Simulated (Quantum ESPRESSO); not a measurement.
# Band extrema and thermoelectric coefficients of BN, part 3 of 5

Aim: where do the bands of BN have their extrema, how heavy are electrons and holes, and what Seebeck coefficient follows?

Quantum ESPRESSO 7.5; DFT PBEsol, scalar-relativistic, plane waves, GBRV ultrasoft pseudopotentials.

So far, gap on the ground-state mesh (eV): step 2 (a first look on a coarse mesh) 4.28; step 3 (relaxing the structure) 4.29. The relaxed cell has a = 3.607 Å (conventional setting).

### 4. Ground state

The self-consistent density of the unstrained cell, on which its band runs build.

File scf.in:

```
&control
   calculation = 'scf'
   prefix = 'x'
   outdir = './tmp'
   pseudo_dir = './pseudo'
   tprnfor = .true.
   tstress = .true.
/
&system
   ibrav = 0
   nat = 2
   ntyp = 2
   ecutwfc = 45.0
   ecutrho = 270.0
   occupations = 'fixed'
   nbnd = 6
/
&electrons
   conv_thr = 1.0d-12
   mixing_beta = 0.7
   electron_maxstep = 100
/
ATOMIC_SPECIES
 B      10.8100  B.upf
 N      14.0070  N.upf
CELL_PARAMETERS angstrom
     0.000000000    1.803730667    1.803730667
     1.803730667    0.000000000    1.803730667
     1.803730667    1.803730667    0.000000000
ATOMIC_POSITIONS crystal
 B      0.000000000   0.000000000   0.000000000
 N      0.250000000   0.250000000   0.250000000
K_POINTS automatic
 10 10 10 0 0 0
```

Started as:

```bash
> OMP_NUM_THREADS=1 mpirun -n 4 pw.x -nk 4 -in scf.in > scf.out
```

The log of the run:

```text
[banner, memory and clock lines left out]
Program PWSCF v.7.5

     Message from routine setup:
     using ibrav=0 with symmetry is DISCOURAGED, use correct ibrav instead

     G-vector sticks info

     bravais-lattice index     =            0
     lattice parameter (alat)  =       4.8204  a.u.
     unit-cell volume          =      79.2030 (a.u.)^3
     number of atoms/cell      =            2
     number of atomic types    =            2
     number of electrons       =         8.00
     number of Kohn-Sham states=            6
     kinetic-energy cutoff     =      45.0000  Ry
     charge density cutoff     =     270.0000  Ry
     scf convergence threshold =      1.0E-12
     mixing beta               =       0.7000
     number of iterations used =            8  plain     mixing
     Exchange-correlation= SLA  PW   PSX  PSC
                           (   1   4  10   8   0   0   0)

     celldm(1)=   4.820427  celldm(2)=   0.000000  celldm(3)=   0.000000
     celldm(4)=   0.000000  celldm(5)=   0.000000  celldm(6)=   0.000000

     crystal axes: (cart. coord. in units of alat)
               a(1) = (   0.000000   0.707107   0.707107 )
               a(2) = (   0.707107   0.000000   0.707107 )
               a(3) = (   0.707107   0.707107   0.000000 )

     reciprocal axes: (cart. coord. in units 2 pi/alat)
               b(1) = ( -0.707107  0.707107  0.707107 )
               b(2) = (  0.707107 -0.707107  0.707107 )
               b(3) = (  0.707107  0.707107 -0.707107 )

     PseudoPot. # 1 for B  read from file:
     ./pseudo/B.upf
     Pseudo is Ultrasoft + core correction, Zval =  3.0
     Using radial grid of  781 points,  4 beta functions with:
                l(1) =   0
                l(2) =   0
                l(3) =   1
                l(4) =   1
     Q(r) pseudized with  8 coefficients,  rinner =    1.100   1.100   1.100

     PseudoPot. # 2 for N  read from file:
     ./pseudo/N.upf
     Pseudo is Ultrasoft + core correction, Zval =  5.0
     Using radial grid of  729 points,  4 beta functions with:
                l(1) =   0
                l(2) =   0
                l(3) =   1
                l(4) =   1
     Q(r) pseudized with  8 coefficients,  rinner =    0.900   0.900   0.900

     atomic species   valence    mass     pseudopotential
     B                 3.00    10.81000     B ( 1.00)
     N                 5.00    14.00700     N ( 1.00)

     24 Sym. Ops. (no inversion) found

   Cartesian axes

     site n.     atom                  positions (alat units)
         1        B      tau(   1) = (   0.0000000   0.0000000   0.0000000  )
         2        N      tau(   2) = (   0.3535534   0.3535534   0.3535534  )

     number of k points=    47
                       cart. coord. in units 2pi/alat
        k(    1) = (   0.0000000   0.0000000   0.0000000), wk =   0.0020000
        k(    2) = (   0.0707107   0.0707107  -0.0707107), wk =   0.0160000
        k(    3) = (   0.1414214   0.1414214  -0.1414214), wk =   0.0160000
        k(    4) = (   0.2121320   0.2121320  -0.2121320), wk =   0.0160000
        k(    5) = (   0.2828427   0.2828427  -0.2828427), wk =   0.0160000
        k(    6) = (  -0.3535534  -0.3535534   0.3535534), wk =   0.0080000
        k(    7) = (   0.1414214  -0.0000000   0.0000000), wk =   0.0120000
        k(    8) = (   0.2121320   0.0707107  -0.0707107), wk =   0.0480000
        k(    9) = (   0.2828427   0.1414214  -0.1414214), wk =   0.0480000
        k(   10) = (   0.3535534   0.2121320  -0.2121320), wk =   0.0480000
        k(   11) = (  -0.2828427  -0.4242641   0.4242641), wk =   0.0480000
        k(   12) = (  -0.2121320  -0.3535534   0.3535534), wk =   0.0480000
        k(   13) = (  -0.1414214  -0.2828427   0.2828427), wk =   0.0480000
        k(   14) = (  -0.0707107  -0.2121320   0.2121320), wk =   0.0480000
        k(   15) = (   0.0000000  -0.1414214   0.1414214), wk =   0.0240000
        k(   16) = (   0.2828427  -0.0000000   0.0000000), wk =   0.0120000
[...]
k(   40) = (   0.0000000  -0.2828427   0.4242641), wk =   0.0480000
        k(   41) = (  -0.1414214  -0.5656854   0.7071068), wk =   0.0480000
        k(   42) = (  -0.0707107  -0.4949747   0.6363961), wk =   0.0960000
        k(   43) = (   0.0000000  -0.4242641   0.5656854), wk =   0.0480000
        k(   44) = (  -0.7071068   0.1414214   0.0000000), wk =   0.0240000
        k(   45) = (  -0.1414214  -0.4242641   0.7071068), wk =   0.0480000
        k(   46) = (  -0.0707107  -0.3535534   0.6363961), wk =   0.0480000
        k(   47) = (  -0.7071068   0.2828427   0.0000000), wk =   0.0240000

     Dense  grid:     5961 G-vectors     FFT dimensions: (  25,  25,  25)

     Smooth grid:     3215 G-vectors     FFT dimensions: (  24,  24,  24)

     Initial potential from superposition of free atoms

     starting charge       7.9997, renormalised to       8.0000
     Starting wfcs are    8 randomized atomic wfcs

     per-process dynamical memory:     9.3 Mb

     Self-consistent Calculation

     iteration #  1     ecut=    45.00 Ry     beta= 0.70
     Davidson diagonalization with overlap
     ethr =  1.00E-02,  avg # of iterations =  2.7

     total energy              =     -26.58437551 Ry
     estimated scf accuracy    <       0.21258836 Ry

     iteration #  2     ecut=    45.00 Ry     beta= 0.70
     Davidson diagonalization with overlap
     ethr =  2.66E-03,  avg # of iterations =  2.0

     total energy              =     -26.63636130 Ry
     estimated scf accuracy    <       0.06877846 Ry

     iteration #  3     ecut=    45.00 Ry     beta= 0.70
     Davidson diagonalization with overlap
     ethr =  8.60E-04,  avg # of iterations =  2.2

     total energy              =     -26.64769882 Ry
     estimated scf accuracy    <       0.00085984 Ry

     iteration #  4     ecut=    45.00 Ry     beta= 0.70
     Davidson diagonalization with overlap
     ethr =  1.07E-05,  avg # of iterations =  5.1

     total energy              =     -26.64797671 Ry
     estimated scf accuracy    <       0.00039758 Ry

     iteration #  5     ecut=    45.00 Ry     beta= 0.70
     Davidson diagonalization with overlap
     ethr =  4.97E-06,  avg # of iterations =  2.3

     total energy              =     -26.64809315 Ry
     estimated scf accuracy    <       0.00014697 Ry

     iteration #  6     ecut=    45.00 Ry     beta= 0.70
     Davidson diagonalization with overlap
     ethr =  1.84E-06,  avg # of iterations =  1.8

     total energy              =     -26.64811633 Ry
     estimated scf accuracy    <       0.00000047 Ry

     iteration #  7     ecut=    45.00 Ry     beta= 0.70
     Davidson diagonalization with overlap
     ethr =  5.92E-09,  avg # of iterations =  3.9

     total energy              =     -26.64811737 Ry
     estimated scf accuracy    <       0.00000038 Ry

     iteration #  8     ecut=    45.00 Ry     beta= 0.70
     Davidson diagonalization with overlap
     ethr =  4.75E-09,  avg # of iterations =  1.0

     total energy              =     -26.64811736 Ry
     estimated scf accuracy    <       0.00000007 Ry

     iteration #  9     ecut=    45.00 Ry     beta= 0.70
     Davidson diagonalization with overlap
     ethr =  8.72E-10,  avg # of iterations =  2.0

     total energy              =     -26.64811737 Ry
     estimated scf accuracy    <          1.5E-09 Ry

     iteration # 10     ecut=    45.00 Ry     beta= 0.70
     Davidson diagonalization with overlap
     ethr =  1.82E-11,  avg # of iterations =  2.4

     total energy              =     -26.64811737 Ry
     estimated scf accuracy    <          8.1E-10 Ry

     iteration # 11     ecut=    45.00 Ry     beta= 0.70
     Davidson diagonalization with overlap
     ethr =  1.01E-11,  avg # of iterations =  1.7

     total energy              =     -26.64811737 Ry
     estimated scf accuracy    <          7.4E-11 Ry

     iteration # 12     ecut=    45.00 Ry     beta= 0.70
     Davidson diagonalization with overlap
     ethr =  9.27E-13,  avg # of iterations =  2.3

     total energy              =     -26.64811737 Ry
     estimated scf accuracy    <          2.9E-12 Ry

     iteration # 13     ecut=    45.00 Ry     beta= 0.70
     Davidson diagonalization with overlap
     ethr =  1.00E-13,  avg # of iterations =  2.0

     End of self-consistent calculation

          k = 0.0000 0.0000 0.0000 (   411 PWs)   bands (ev):

    -9.0894  11.2294  11.2294  11.2294  20.0289  20.0289

          k = 0.0707 0.0707-0.0707 (   402 PWs)   bands (ev):

    -8.8439   9.9451  10.9715  10.9715  20.3075  20.4181

          k = 0.1414 0.1414-0.1414 (   399 PWs)   bands (ev):

    -8.1205   7.2011  10.3932  10.3932  20.6988  21.2187

          k = 0.2121 0.2121-0.2121 (   401 PWs)   bands (ev):

    -6.9743   4.2110   9.8093   9.8093  21.0647  21.7773

          k = 0.2828 0.2828-0.2828 (   407 PWs)   bands (ev):

    -5.6000   1.6209   9.4081   9.4081  21.3271  21.9073

          k =-0.3536-0.3536 0.3536 (   410 PWs)   bands (ev):

    -4.7891   0.3899   9.2676   9.2676  21.4201  21.8939

          k = 0.1414-0.0000 0.0000 (   391 PWs)   bands (ev):

    -8.7623  10.3956  10.4558  10.4558  19.5477  21.0737

          k = 0.2121 0.0707-0.0707 (   400 PWs)   bands (ev):

    -8.1985   8.1428   9.7458  10.2822  19.6358  21.7817

          k = 0.2828 0.1414-0.1414 (   399 PWs)   bands (ev):

    -7.1906   5.2777   9.1575   9.7036  20.2221  22.2210

          k = 0.3536 0.2121-0.2121 (   407 PWs)   bands (ev):

    -5.8664   2.5638   8.8502   9.0423  20.6746  22.3906

          k =-0.2828-0.4243 0.4243 (   407 PWs)   bands (ev):

    -4.7322   0.7597   8.5296   8.8741  20.9993  22.3613

          k =-0.2121-0.3536 0.3536 (   401 PWs)   bands (ev):

    -5.0200   1.1837   8.2881   9.2118  21.4131  22.2115

          k =-0.1414-0.2828 0.2828 (   402 PWs)   bands (ev):

    -6.3273   3.4138   8.3794   9.7903  21.7229  21.9597

          k =-0.0707-0.2121 0.2121 (   392 PWs)   bands (ev):

    -7.5720   6.2163   8.8266  10.4621  21.2971  21.3029

          k = 0.0000-0.1414 0.1414 (   395 PWs)   bands (ev):

    -8.4390   8.7492   9.7251  10.9625  20.5709  20.6347

          k = 0.2828-0.0000 0.0000 (   407 PWs)   bands (ev):

    -7.8010   8.4291   8.9231   8.9231  18.5633  23.2229

          k = 0.3536 0.0707-0.0707 (   405 PWs)   bands (ev):

[...]
k = 0.4243 0.1414-0.1414 (   404 PWs)   bands (ev):

[...]
k =-0.2121-0.4950 0.4950 (   403 PWs)   bands (ev):

[...]
k =-0.1414-0.4243 0.4243 (   404 PWs)   bands (ev):

[...]
k =-0.0707-0.3536 0.3536 (   408 PWs)   bands (ev):

[...]
k = 0.0000-0.2828 0.2828 (   405 PWs)   bands (ev):

[...]
k = 0.4243 0.0000-0.0000 (   411 PWs)   bands (ev):

[...]
k = 0.4950 0.0707-0.0707 (   412 PWs)   bands (ev):

[...]
k =-0.1414-0.5657 0.5657 (   408 PWs)   bands (ev):

[...]
k =-0.0707-0.4950 0.4950 (   400 PWs)   bands (ev):

[...]
k =-0.0000-0.4243 0.4243 (   403 PWs)   bands (ev):

[...]
k = 0.5657-0.0000 0.0000 (   404 PWs)   bands (ev):

[...]
k =-0.0707-0.6364 0.6364 (   411 PWs)   bands (ev):

[...]
k = 0.0000-0.5657 0.5657 (   405 PWs)   bands (ev):

[...]
k =-0.7071 0.0000 0.0000 (   388 PWs)   bands (ev):

[...]
k = 0.2828 0.1414 0.0000 (   393 PWs)   bands (ev):

[...]
k = 0.3536 0.2121-0.0707 (   403 PWs)   bands (ev):

[...]
k =-0.2828-0.4243 0.5657 (   403 PWs)   bands (ev):

[...]
k =-0.2121-0.3536 0.4950 (   404 PWs)   bands (ev):

[...]
k = 0.4243 0.1414-0.0000 (   407 PWs)   bands (ev):

[...]
k =-0.2121-0.4950 0.6364 (   405 PWs)   bands (ev):

[...]
k =-0.1414-0.4243 0.5657 (   402 PWs)   bands (ev):

[...]
k =-0.0707-0.3536 0.4950 (   403 PWs)   bands (ev):

[...]
k = 0.0000-0.2828 0.4243 (   406 PWs)   bands (ev):

[...]
k =-0.1414-0.5657 0.7071 (   412 PWs)   bands (ev):

[...]
k =-0.0707-0.4950 0.6364 (   408 PWs)   bands (ev):

[...]
k = 0.0000-0.4243 0.5657 (   401 PWs)   bands (ev):

    -3.3769   2.9958   3.6113   6.7496  19.4244  24.6411

          k =-0.7071 0.1414 0.0000 (   410 PWs)   bands (ev):

    -3.2951   2.4938   5.6160   5.7065  16.9309  21.4687

          k =-0.1414-0.4243 0.7071 (   408 PWs)   bands (ev):

    -3.7993   3.0483   4.7704   6.2543  20.2047  23.4454

          k =-0.0707-0.3536 0.6364 (   400 PWs)   bands (ev):

    -3.3009   2.8632   4.3484   5.7277  20.6334  23.6731

          k =-0.7071 0.2828 0.0000 (   400 PWs)   bands (ev):

    -3.1070   3.2552   4.5417   4.7336  19.8708  24.1923

     highest occupied, lowest unoccupied level (ev):    11.2294   15.5208

!    total energy              =     -26.64811737 Ry
     estimated scf accuracy    <          2.1E-14 Ry

     The total energy is the sum of the following terms:
     one-electron contribution =       4.67625344 Ry
     hartree contribution      =       3.54757546 Ry
     xc contribution           =      -8.47611490 Ry
     ewald contribution        =     -26.39583137 Ry

     convergence has been achieved in  13 iterations

     Forces acting on atoms (cartesian axes, Ry/au):

     atom    1 type  1   force =     0.00000000    0.00000000   -0.00000000
     atom    2 type  2   force =    -0.00000000   -0.00000000    0.00000000

     Total force =     0.000000     Total SCF correction =     0.000000

     Computing stress (Cartesian axis) and pressure

          total   stress  (Ry/bohr**3)                   (kbar)     P=       -0.13
  -0.00000089   0.00000000   0.00000000           -0.13        0.00        0.00
   0.00000000  -0.00000089   0.00000000            0.00       -0.13        0.00
   0.00000000   0.00000000  -0.00000089            0.00        0.00       -0.13

     XML data file, charge density, pseudopotentials, collected wavefunctions
```

Wall time 1.6 s (4 MPI ranks of Arm Neoverse V2, shared host); peak memory 0.08 GiB; 6.2 s of CPU time.

Numbers from this step:

| Property | Result |
| --- | --- |
| free energy | -362.5661 eV |
| pressure | -0.01300 GPa |

At this level the gap is 4.29 eV on the k-mesh of the self-consistent run, which can miss the band edges.

(Part 3 of 5 ends here.)

[Launcher and loader lines and one remark on files are left out of these logs.]

[Logs are printed without paths, hosts, clocks, repeated set-up lines and the standing remarks that a program may print on its own settings, such as how far it seeks lower states.]

[Hosts, paths, dates, database ids (printed as entryN), source tags and the programs' standing remarks are cut or masked in the printed files.]
